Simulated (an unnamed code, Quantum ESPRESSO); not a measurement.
## AlPd in the L11 ordering: electron–phonon coupling with Quantum ESPRESSO

It takes space group R-3m (No. 166, trigonal). Conventional cell: a = 2.920 Å, b = 2.920 Å, c = 12.199 Å, α = 90.00°, β = 90.00°, γ = 120.00°. Al has 6 Pd at 2.64 Å and 6 Al at 2.92 Å nearest. Nearest to Pd lie 6 Al at 2.64 Å and 6 Pd at 2.92 Å. Farther neighbours are not listed.

| Quantity | Value |
| --- | --- |
| method | DFT PBE, scalar-relativistic, plane waves, PAW (and 1 further level or step) |
| program | unnamed code and Quantum ESPRESSO 7.5 |
| settings of one run | cutoff 420 eV, 6×6×6 k-mesh, Methfessel-Paxton occupations, smearing width 0.2 eV, 12×12×12 scattering mesh, electron occupations off, 2×2×2 q-mesh |
| notes | The structure was built from a prototype and need not be the compound’s stable phase. The resistivity is not converged: the component that moves most changes by 25 % between the two finest meshes at 300 K. The structure is a hand-built model. In the run quoted no mode is imaginary at the wavevectors of the 2×2×2 mesh; wavevectors off that mesh are interpolated. Only scattering by harmonic phonons counts; impurities, grain boundaries and thermal expansion are left out. The structure was built by hand as an ordered model, and its stability against other phases was not tested. |
| run | PBE, q 2×2×2, k 6×6×6, scattering 12×12×12 (Methfessel–Paxton smearing of 0.2 eV) |
| coupling constant λ | 0.254 |
| log mean phonon energy ħω_log | 17.6 meV |
| states at the Fermi level | 0.281 states/eV/spin/cell |
| resistivity at 300 K, principal values | 3.47, 8.12, 8.12 μΩ cm |
| Drude plasma energy | 7.03 eV |
| resistivity times mean free path | 11.3 × 10⁻¹⁶ Ω m² |
| Hall coefficient at 300 K | -4.0 × 10⁻¹¹ m³/C |
| change between its two finest scattering meshes | λ 5 %, resistivity at 300 K 25 % |
| time of that run | 81 s |
| coupling λ by Gaussian sums at 0.2 eV, Quantum ESPRESSO, GBRV, cutoff 612 eV, q 2×2×2, k 8×8×8 | 0.855 |
| coupling λ by Gaussian sums at 0.2 eV, Quantum ESPRESSO, GBRV, cutoff 340 eV, q 2×2×2, k 8×8×8 | 1.24 |

On the last rung that gave a resistivity at the base settings (q 2×2×2, k 6×6×6, scattering 12×12×12), AlPd in the L11 ordering has λ = 0.25 and a phonon-limited resistivity of 6.57 μΩ cm at 300 K. Under gradient-corrected functionals ph.x can misplace modes where the density is low; no frozen-phonon run checks these frequencies.

Wall times in the study that this comes from, which may hold more runs than are used here (PBE, AlPd, 2 atoms), on shared hosts:

| program | run | k-mesh | cutoff | q-mesh | dense mesh | hardware | runs | wall time |
| --- | --- | --- | --- | --- | --- | --- | --- | --- |
| unnamed code | SCF | 9×9×9 | 420 eV | – | – | 4 threads of Arm Neoverse N1 | 1 | 1.1 s |
| unnamed code | cell relaxation | 12×12×12 | 420 eV | – | – | 4 threads of Arm Neoverse N1 | 2 | 6.7 to 16 s each |
| unnamed code | DFPT phonons and electron-phonon coupling | 6×6×6 | 420 eV | 2×2×2 | 12×12×12 | 4 threads of Arm Neoverse N1 | 1 | 81 s |

Each time is that of one step. Some steps read the files of earlier runs, which need not all be listed here.

[Hosts, paths, dates, database ids (printed as entryN), source tags and the programs' standing remarks are cut or masked in the printed files.]
